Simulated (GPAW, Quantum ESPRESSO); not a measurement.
# Core-hole calculation of the B K edge in MgB2 (P6/mmm), part 4 of 5

Do two independent programs agree on the B K edge of MgB2 (P6/mmm)? The same cell and functional are run with XSpectra and with GPAW.

Quantum ESPRESSO 7.5 and GPAW 26.7.0; core-hole supercells, plane-wave PAW PBE.

So far. Step 8 (Spectrum with XCH, B atom 2 (Quantum ESPRESSO)): The total-energy difference is 192.02 eV. One term is added: -5.59 eV, since the hole is spin-paired here and a spin-polarised one costs that much less in the free atom (computed apart). The photon energy is then 186.43 eV. The functional leaves an error of a few eV in such absolute values.

### 11. Spectrum without a core hole, B atom 2 (GPAW)

Level of this step: X-ray absorption from dipole matrix elements to empty bands, plane-wave PAW PBE (GPAW).

This cheap baseline ignores the attraction of the hole: it shows the absorber's empty states as they are in the ground state. The data set with a hole of occupation 0 only carries the core orbital.

File xas.py:

```python
import numpy as np
from ase import Atoms
from ase.parallel import parprint, paropen
from gpaw import GPAW, PW, FermiDirac, Mixer, MixerDif, setup_paths
from gpaw.test import gen
setup_paths.insert(0, '.')
gen('B', name='nch1s', xcname='PBE', corehole=(1, 0, 0), write_xml=True)
from gpaw.mpi import world
world.barrier()

atoms = Atoms('MgB2',
    cell=[[3.085, 0, 0],
     [-1.5425, 2.67168837, 0],
     [0, 0, 3.523]],
    scaled_positions=[[0, 0, 0],
     [0.66666667, 0.33333333, 0.5],
     [0.33333333, 0.66666667, 0.5]],
    pbc=True)
atoms.calc = calc = GPAW(legacy_gpaw=True, mode=PW(500, force_complex_dtype=True), xc='PBE', setups={1: 'nch1s'},
    kpts={'size': (13, 13, 10), 'gamma': True}, occupations=FermiDirac(0.1),
    charge=0, mixer=Mixer(0.1, 5, 50), maxiter=150,
    convergence={'density': 0.0001, 'eigenstates': 1e-6}, txt='scf.txt')
energy = atoms.get_potential_energy() + calc.get_reference_energy()
ef = calc.get_fermi_level()
out = dict(energy=energy, fermi=ef, forces=atoms.get_forces().tolist())
parprint(f'all-electron energy {energy:.4f} eV, Fermi level {ef:.4f} eV')
ev = np.array([[calc.get_eigenvalues(k, s) for k in range(len(calc.get_ibz_k_points()))] for s in range(calc.get_number_of_spins())])
out['homo'], out['lumo'], out['counts'] = ev[ev < ef].max(), ev[ev > ef].min(), sorted(set((ev < ef).sum((0, 2)).tolist()))
out['filled'] = (ev[:, 0] < ef).sum(1).tolist()

from ase.units import Ha
from gpaw.xas import dipole_matrix_elements
nb = int(calc.get_number_of_electrons() / 2) + 21
top = nb
nscf = calc.fixed_density(kpts={'size': (11, 11, 9), 'gamma': True},
    convergence={'eigenstates': 1.0}, txt='nscf.txt')
nscf.diagonalize_full_hamiltonian(nbands=nb)
cell = atoms.cell.array
ops = [cell.T @ U.T @ np.linalg.inv(cell.T) for U in nscf.wfs.kd.symmetry.op_scc]
E = np.arange(-25, 34, 0.1)
fwhm = np.interp(E, [4, 25], [0.9, 3.5])
Y, X, zero, highest = 0, 0, 1e9, 1e9
for spin in range(nscf.get_number_of_spins()):
    wfs = nscf.wfs
    mine = wfs.bd.get_slice()  # this rank's bands
    A = dipole_matrix_elements(wfs.setups[1])
    eps = np.zeros((wfs.kd.nibzkpts, nb))
    d = np.zeros((3, A.shape[1], wfs.kd.nibzkpts, nb), complex)
    for kpt in wfs.kpt_u:
        if kpt.s == spin and 1 in kpt.P_ani:
            eps[kpt.k, mine] = kpt.eps_n * Ha
            d[:, :, kpt.k, mine] = (kpt.weight * wfs.nspins / 2) ** 0.5 * np.inner(A, kpt.P_ani[1])
    world.sum(eps)
    world.sum(d)
    T = np.einsum('amkn,bmkn->abkn', d, d.conj()).real
    T = sum(np.einsum('ai,ijkn,bj->abkn', R, T, R) for R in ops) / len(ops)
    empty = eps > ef
    zero, highest = min(zero, eps[empty].min()), min(highest, eps[:, top - 1].min())
    lines = [(eps, T, empty)] if spin == 0 else lines + [(eps, T, empty)]
for eps, T, empty in lines:
    f = np.einsum('aakn->akn', T).reshape(3, -1)
    x = eps.ravel() - zero
    w = np.interp(x, E, fwhm) / 2.35482
    g = np.exp(-0.5 * ((E[:, None] - x) / w) ** 2) / (w * (2 * np.pi) ** 0.5)
    Y = Y + (f * empty.ravel()) @ g.T
    X = X + (f * ~empty.ravel()) @ g.T
out.update(E=E.round(2).tolist(), xas=Y.tolist(), xes=X.tolist(), zero=zero, valid=highest - zero, nk=len(eps), nb=nb)
for i in range(0, len(E), 10):
    parprint(f'{E[i]:7.2f}', *(f'{v:10.3e}' for v in Y[:, i]))
import json
with paropen('out.json', 'w') as f:
    json.dump(out, f)
```

The run is started by

```
OMP_NUM_THREADS=1 mpirun -n 4 gpaw python xas.py
```

Numbers of over 12 decimals in the logs are rounded to 6 here.

What it wrote:

```text
Input parameters:
  convergence: {density: 0.0001,
                eigenstates: 1e-06}
  kpts: {gamma: True,
         size: (13, 13, 10)}
  maxiter: 150
  mixer: {backend: pulay,
          beta: 0.1,
          method: separate,
          nmaxold: 5,
          weight: 50}
  mode: {ecut: 500.0,
         force_complex_dtype: True,
         name: pw}
  occupations: {fixmagmom: False,
                name: fermi-dirac,
[...]
*p    :     0.867474
*d    :     0.000000
--------------------------------

Diagonalizing with gridspacing h=0.050

state   all-electron     PAW
-------------------------------
2s:      -0.347030    -0.347449
2p:      -0.132526    -0.132867
*d:                    0.040435
*f:                    0.071313
-------------------------------
all-electron energy -6804.0201 eV, Fermi level 7.1668 eV
[...]
32.00  3.160e-04  3.160e-04  2.552e-04
  33.00  2.649e-04  2.649e-04  2.622e-04
[key lines of the parts left out:]
Converged after 11 iterations.
Dipole moment: (-0.000000, 0.000000, -0.000000) |e|*Ang
Free energy:    -15.407741
Fermi level: 7.16685
```

The B K spectrum, B atom 2, no core hole (energy from the lowest empty level; intensity scaled to a mean of 1 over the first 20 eV; polarised curves are means over the symmetry-equivalent atoms):

```
E (eV)  isotropic  ε ⊥ c  ε ∥ c
  -2.0       0.00   0.00   0.00
  -1.4       0.00   0.00   0.00
  -0.8       0.02   0.02   0.01
  -0.2       0.25   0.27   0.22
   0.4       0.53   0.42   0.77
   1.0       0.35   0.12   0.80
   1.6       0.26   0.03   0.73
   2.2       0.36   0.04   0.98
   2.8       0.35   0.05   0.94
   3.4       0.40   0.08   1.03
   4.0       0.36   0.11   0.86
   4.6       0.39   0.16   0.85
   5.2       0.54   0.33   0.96
   5.8       0.75   0.66   0.92
   6.4       0.98   1.00   0.95
   7.0       1.03   1.00   1.10
   7.6       1.02   0.92   1.22
   8.2       1.05   0.96   1.22
   8.8       1.00   0.93   1.15
   9.4       0.99   0.86   1.23
  10.0       1.07   0.93   1.34
  10.6       1.14   1.03   1.34
  11.2       1.13   1.02   1.36
  11.8       1.15   1.00   1.45
  12.4       1.24   1.10   1.52
  13.0       1.30   1.24   1.43
  13.6       1.30   1.34   1.21
  14.2       1.29   1.46   0.95
  14.8       1.37   1.64   0.82
  15.4       1.51   1.85   0.83
  16.0       1.67   2.06   0.88
  16.6       1.78   2.24   0.85
  17.2       1.76   2.27   0.75
  17.8       1.61   2.10   0.65
  18.4       1.37   1.75   0.61
  19.0       1.11   1.34   0.65
  19.6       0.92   1.00   0.76
  20.2       0.84   0.80   0.93
  20.8       0.85   0.71   1.12
  21.4       0.89   0.70   1.29
  22.0       0.93   0.70   1.38
  22.6       0.92   0.69   1.38
  23.2       0.86   0.66   1.27
  23.8       0.77   0.62   1.09
  24.4       0.67   0.57   0.87
  25.0       0.57   0.52   0.67
  25.6       0.49   0.48   0.50
  26.2       0.44   0.46   0.40
  26.8       0.42   0.46   0.35
  27.4       0.44   0.48   0.35
  28.0       0.48   0.53   0.37
  28.6       0.52   0.59   0.39
  29.2       0.57   0.65   0.41
  29.8       0.60   0.69   0.43
  30.4       0.62   0.70   0.44
```

Main maxima below 24 eV (height): 0.4 eV (0.53), 3.4 eV (0.40), 8.2 eV (1.05), 16.9 eV (1.79) and 22.2 eV (0.93). 

The same matrix elements for filled bands give the B K emission of B atom 2 (ground-state approximation; energy from the lowest empty level, largest value 1):

```
E (eV)  emission
-24.00      0.00
-23.25      0.00
-22.50      0.00
-21.75      0.00
-21.00      0.00
-20.25      0.00
-19.50      0.00
-18.75      0.00
-18.00      0.00
-17.25      0.00
-16.50      0.00
-15.75      0.00
-15.00      0.00
-14.25      0.00
-13.50      0.00
-12.75      0.00
-12.00      0.00
-11.25      0.02
-10.50      0.04
 -9.75      0.06
 -9.00      0.08
 -8.25      0.09
 -7.50      0.13
 -6.75      0.23
 -6.00      0.26
 -5.25      0.37
 -4.50      0.43
 -3.75      0.61
 -3.00      0.72
 -2.25      1.00
 -1.50      0.91
 -0.75      0.68
  0.00      0.33
  0.75      0.01
  1.50      0.00
  2.25      0.00
  3.00      0.00
```

Emission maxima: -2.2 eV (1.00).

### 12. Supercell without a hole, the energy reference (GPAW)

Total energies of two programs can't be mixed, so the cell and mesh of GPAW's hole run get a reference energy of their own.

File scf.py:

```python
import numpy as np
from ase import Atoms
from ase.parallel import parprint, paropen
from gpaw import GPAW, PW, FermiDirac, Mixer, MixerDif, setup_paths
from gpaw.test import gen
setup_paths.insert(0, '.')
gen('B', name='nch1s', xcname='PBE', corehole=(1, 0, 0), write_xml=True)
from gpaw.mpi import world
world.barrier()

atoms = Atoms('Mg6B12',
    cell=[[4.6275, 2.67168837, 0],
     [4.6275, -2.67168837, 0],
     [0, 0, -7.046]],
    scaled_positions=[[0, 0, 0],
     [0, 0, 0.5],
     [0.33333333, 0.33333333, 0],
     [0.33333333, 0.33333333, 0.5],
     [0.66666667, 0.66666667, 0],
     [0.66666667, 0.66666667, 0.5],
     [0.33333333, 0, 0.75],
     [0.33333333, 0, 0.25],
     [0.66666667, 0.33333333, 0.75],
     [0.66666667, 0.33333333, 0.25],
     [0, 0.66666667, 0.75],
     [0, 0.66666667, 0.25],
     [0.33333333, 0.66666667, 0.75],
     [0.33333333, 0.66666667, 0.25],
     [0.66666667, 0, 0.75],
     [0.66666667, 0, 0.25],
     [0, 0.33333333, 0.75],
     [0, 0.33333333, 0.25]],
    pbc=True)
atoms.calc = calc = GPAW(legacy_gpaw=True, mode=PW(500, force_complex_dtype=True), xc='PBE', setups={6: 'nch1s'},
    kpts={'size': (5, 5, 4), 'gamma': True}, occupations=FermiDirac(0.1),
    charge=0, mixer=Mixer(0.1, 5, 50), maxiter=150,
    convergence={'density': 0.0001, 'eigenstates': 1e-6}, txt='scf.txt')
energy = atoms.get_potential_energy() + calc.get_reference_energy()
ef = calc.get_fermi_level()
out = dict(energy=energy, fermi=ef, forces=atoms.get_forces().tolist())
parprint(f'all-electron energy {energy:.4f} eV, Fermi level {ef:.4f} eV')
ev = np.array([[calc.get_eigenvalues(k, s) for k in range(len(calc.get_ibz_k_points()))] for s in range(calc.get_number_of_spins())])
out['homo'], out['lumo'], out['counts'] = ev[ev < ef].max(), ev[ev > ef].min(), sorted(set((ev < ef).sum((0, 2)).tolist()))
out['filled'] = (ev[:, 0] < ef).sum(1).tolist()
import json
with paropen('out.json', 'w') as f:
    json.dump(out, f)
```

The run is started by

```
OMP_NUM_THREADS=1 mpirun -n 4 gpaw python scf.py
```

What it wrote:

```text
Input parameters:
  convergence: {density: 0.0001,
                eigenstates: 1e-06}
  kpts: {gamma: True,
         size: (5, 5, 4)}
  maxiter: 150
  mixer: {backend: pulay,
          beta: 0.1,
          method: separate,
          nmaxold: 5,
          weight: 50}
  mode: {ecut: 500.0,
         force_complex_dtype: True,
         name: pw}
  occupations: {fixmagmom: False,
                name: fermi-dirac,
[...]
--------------------------------
2s(2) :    -0.347030     1.005232
*s    :     0.652970
2p(1) :    -0.132526     0.982729
*p    :     0.867474
*d    :     0.000000
--------------------------------

Diagonalizing with gridspacing h=0.050

state   all-electron     PAW
-------------------------------
2s:      -0.347030    -0.347449
2p:      -0.132526    -0.132867
*d:                    0.040435
*f:                    0.071313
-------------------------------
all-electron energy -40824.0408 eV, Fermi level 7.1839 eV
[key lines of the parts left out:]
Converged after 12 iterations.
Dipole moment: (0.000000, 0.000000, 0.000000) |e|*Ang
Free energy:    -92.374807
Fermi level: 7.18390
```

Reference energy: -40824.041 eV with the cores included.

(Continued in part 5 of 5.)

[Banner, clock and machine lines of the logs are left out without a mark of their own.]

[Logs are printed without paths, hosts, clocks, repeated set-up lines and the standing remarks that a program may print on its own settings, such as how far it seeks lower states.]

[Hosts, paths, dates, database ids (printed as entryN), source tags and the programs' standing remarks are cut or masked in the printed files.]

[Lists of maxima count a maximum above −3 eV only where it reaches 4 % of the highest in the window and stands out from its surroundings by 2 % of it (1.5 % where it reaches 55 %); shoulders and weaker maxima are passed over, and of the rest the first, up to two pre-edge ones and the few strongest are named.]
